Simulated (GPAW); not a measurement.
# 1T-PdTe2 monolayer: work function by functional and basis, part 2 of 2

How far do functional and basis move the work function of 1T-PdTe2 monolayer?

GPAW 26.7.0; GPAW, PAW setups; layer in a repeated cell with vacuum, relaxation of atoms and in-plane cell (the session's first sound run).

So far, upper work function (eV): step 3 (the slab's potential, PBE, GPAW) 4.53; step 4 (self-consistent run: xc = "vdW-DF2", GPAW, PAW setups, GPAW) 4.94; step 5 (self-consistent run: xc = "revPBE") 4.43; step 6 (self-consistent run: xc = "LDA") 4.80; step 7 (OptPBE vdW: xc = "optPBE-vdW", GPAW, PAW setups, GPAW) 4.77.

## (8) Self-consistent run: xc = "RPBE"

The same geometry under RPBE, to see how far the functional moves the levels against the vacuum.

run.py reads:

```python
import json
import numpy as np
from ase import Atoms
from gpaw import GPAW, PW

slab = Atoms(
    ['Te', 'Pd', 'Te'],
    positions=[
        [2.00882, 1.15979, 8.00000],
        [-0.00000, -0.00000, 9.38036],
        [-0.00000, 2.31959, 10.76072]],
    cell=[[4.01765, 0.0, 0.0], [-2.00882, 3.47938, 0.0], [0.0, 0.0, 18.7607]],
    pbc=[True, True, False])

slab.calc = GPAW(mode=PW(400), xc='RPBE', kpts={'size': (9, 9, 1), 'gamma': True},
                 occupations={'name': 'fermi-dirac', 'width': 0.05}, nbands='160%',
                 convergence={'density': 1e-05}, maxiter=200,
                 poissonsolver={'dipolelayer': 'xy'},
                 symmetry={'tolerance': 1e-3}, txt='slab.txt')
result = {}
energy = slab.get_potential_energy()
fermi = slab.calc.get_fermi_level()
v = slab.calc.get_electrostatic_potential().mean((0, 1)) - fermi
n = slab.calc.get_pseudo_density().mean((0, 1))
L = slab.cell[2, 2]
z = np.arange(len(v)) * L / len(v)
low, high = slab.positions[:, 2].min(), slab.positions[:, 2].max()
below, above = np.interp([low - 5.8, high + 5.8], z, v)
slopes = [np.interp(x, z, np.gradient(v, z)) for x in (low - 5.8, high + 5.8)]
eps = np.array([[slab.calc.get_eigenvalues(k, s) for k in range(len(slab.calc.get_ibz_k_points()))]
                for s in range(slab.calc.get_number_of_spins())]) - fermi
top, bottom = eps[eps < 0].max(), eps[eps > 0].min()
dipole = slab.get_dipole_moment()[2]
print(f'energy {energy:.4f} eV, Fermi level {fermi:.4f} eV, dipole {dipole:.5f} e A')
print(f'potential 5.8 A off the faces, from the Fermi level: lower {below:.4f} eV, upper {above:.4f} eV')
print(f'slope of the potential there: lower {slopes[0]:.5f}, upper {slopes[1]:.5f} eV/A')
print(f'nearest levels on the mesh: {top:.4f} and {bottom:.4f} eV')
print('magnetic moment', round(slab.get_magnetic_moment(), 3))
result.update(energy=energy, fermi=fermi, dipole=dipole, below=below, above=above, slopes=slopes, edges=[top, bottom],
              z=z.tolist(), v=v.tolist(), n=n.tolist(), positions=slab.positions.tolist(),
              forces=slab.get_forces(apply_constraint=False).tolist(), moments=slab.get_magnetic_moments().tolist())
json.dump(result, open('result.json', 'w'))
```

Command:

```console
$ OMP_NUM_THREADS=1 OPENBLAS_NUM_THREADS=1 python run.py
```

Elapsed: 26 s, on 1 thread of Arm Neoverse V2, shared host; peak memory 0.21 GiB.

This step gave:

```yaml
dipole_along_the_normal: -2.38e-4 e·Å
levels_nearest_the_fermi_level_on_the_mesh: -0.09929, 0.1644 eV from the Fermi level
upper_work_function: 4.427 eV
lower_work_function: 4.430 eV
```

The upper face's work function is 4.427 eV, against 4.531 eV in the first plane-wave PBE run at this geometry.

## (9) Real-space grid: mode = "fd"

A real-space grid is a second complete basis, so it checks the plane-wave result.

Edit run.py of step 8 so:

```diff
@@ -3,3 +3,3 @@
 from ase import Atoms
-from gpaw import GPAW, PW
+from gpaw import GPAW
 
@@ -14,3 +14,3 @@
 
-slab.calc = GPAW(mode=PW(400), xc='RPBE', kpts={'size': (9, 9, 1), 'gamma': True},
+slab.calc = GPAW(mode='fd', h=0.18, xc='PBE', kpts={'size': (9, 9, 1), 'gamma': True},
                  occupations={'name': 'fermi-dirac', 'width': 0.05}, nbands='160%',
```

It took 1.7 min on 1 thread; peak memory 0.51 GiB.

This step gave:

| Property | Result |
| --- | --- |
| dipole along the normal | 2.94e-4 e·Å |
| levels nearest the Fermi level on the mesh | -0.08721, 0.1531 eV from the Fermi level |
| upper work function | 4.533 eV |
| lower work function | 4.536 eV |

Table of electrostatic potential energy of an electron (without an applied field's), less the Fermi level, planar mean by z:

| z (Å) | electrostatic potential energy of an electron (without an applied field's), less the Fermi level, planar mean (eV) |
| --- | --- |
| 0 | 4.53 |
| 1 | 4.54 |
| 2 | 4.54 |
| 3 | 4.54 |
| 4 | 4.53 |
| 5 | 4.52 |
| 6 | 4.31 |
| 7 | 1.31 |
| 8 | -15.6 |
| 9 | -7.95 |
| 10 | -6.56 |
| 11 | -12.6 |
| 12 | 2.83 |
| 13 | 4.41 |
| 14 | 4.52 |
| 15 | 4.53 |
| 16 | 4.53 |
| 17 | 4.53 |
| 18 | 4.53 |

The upper face's work function is 4.533 eV, against 4.531 eV in the first plane-wave PBE run at this geometry.

## (10) Atomic orbitals: mode = "lcao"

Atom-centred orbitals end a few angstrom from the surface, which tests how much the density's tail matters.

Edit run.py of step 9 so:

```diff
@@ -14,4 +14,4 @@
 
-slab.calc = GPAW(mode='fd', h=0.18, xc='PBE', kpts={'size': (9, 9, 1), 'gamma': True},
-                 occupations={'name': 'fermi-dirac', 'width': 0.05}, nbands='160%',
+slab.calc = GPAW(mode='lcao', basis='dzp', h=0.18, xc='PBE', kpts={'size': (9, 9, 1), 'gamma': True},
+                 occupations={'name': 'fermi-dirac', 'width': 0.05}, nbands='120%',
                  convergence={'density': 1e-05}, maxiter=200,
```

It took 50 s on 1 thread; peak memory 0.31 GiB.

This step gave:

| Item | Value |
| --- | --- |
| levels nearest the Fermi level on the mesh | -0.06403, 0.1289 eV from the Fermi level |
| upper work function | 4.552 eV |
| lower work function | 4.555 eV |

The upper face's work function is 4.552 eV, against 4.531 eV in the first plane-wave PBE run at this geometry.

## (11) The ladder

Times are for 1 thread of Arm Neoverse V2, shared host. The series side by side:

| no. | run | upper work function (eV) | lower work function (eV) | time | memory (GiB) |
| --- | --- | --- | --- | --- | --- |
| 1 | pw | 4.531 | 4.534 | 26 s | 0.21 |
| 2 | vdW DF2 | 4.941 | 4.944 | 33 s | 0.39 |
| 3 | revPBE | 4.425 | 4.428 | 26 s | 0.21 |
| 4 | LDA | 4.798 | 4.801 | 26 s | 0.2 |
| 5 | optPBE vdW | 4.775 | 4.778 | 37 s | 0.39 |
| 6 | RPBE | 4.427 | 4.430 | 26 s | 0.21 |
| 7 | fd | 4.533 | 4.536 | 1.7 min | 0.51 |
| 8 | lcao | 4.552 | 4.555 | 50 s | 0.31 |

## (12) Side by side

Results and costs are gathered.

This step: comparison of work functions, dipole and cost (GPAW 26.7.0).

Ladder, by row:

| step | code | work function, upper (eV) | work function, lower (eV) | dipole (e Å) | wall time (s) | peak memory (GiB) | threads |
| --- | --- | --- | --- | --- | --- | --- | --- |
| pw | GPAW | 4.531 | 4.534 | -2.40e-4 | 26.34 | 0.21 | 1 |
| vdW-DF2 | GPAW | 4.941 | 4.944 | -2.38e-4 | 32.78 | 0.39 | 1 |
| revPBE | GPAW | 4.425 | 4.428 | -2.39e-4 | 26.24 | 0.21 | 1 |
| LDA | GPAW | 4.798 | 4.801 | -2.48e-4 | 25.5 | 0.2 | 1 |
| optPBE-vdW | GPAW | 4.775 | 4.778 | -2.39e-4 | 36.88 | 0.39 | 1 |
| RPBE | GPAW | 4.427 | 4.43 | -2.38e-4 | 26.32 | 0.21 | 1 |
| fd | GPAW | 4.533 | 4.536 | 2.94e-4 | 101.2 | 0.51 | 1 |
| lcao | GPAW | 4.552 | 4.555 | 2.94e-4 | 49.6 | 0.31 | 1 |

## (13) Summary of results

* work function, both faces: 4.53 eV
* dipole along the normal: -2.4e-4 e Å, near the numerical noise

In words: With plane waves and PBE the work function is 4.53 eV on the upper face and 4.53 eV on the lower. Over the sound runs of the table the upper face's work function spans 4.425 (revPBE) to 4.941 eV (vdW-DF2). The small printed dipole stands for a step of 3.1 meV from the lower to the upper face, and the probes find -3.0 meV; values this small are near the numerical noise of both. The layer's cell and atoms come from the relaxation; spin-orbit coupling and temperature are left out.

[Logs are printed without paths, hosts, clocks, repeated set-up lines and the standing remarks that a program may print on its own settings, such as how far it seeks lower states.]

[Hosts, paths, dates, database ids (printed as entryN), source tags and the programs' standing remarks are cut or masked in the printed files.]
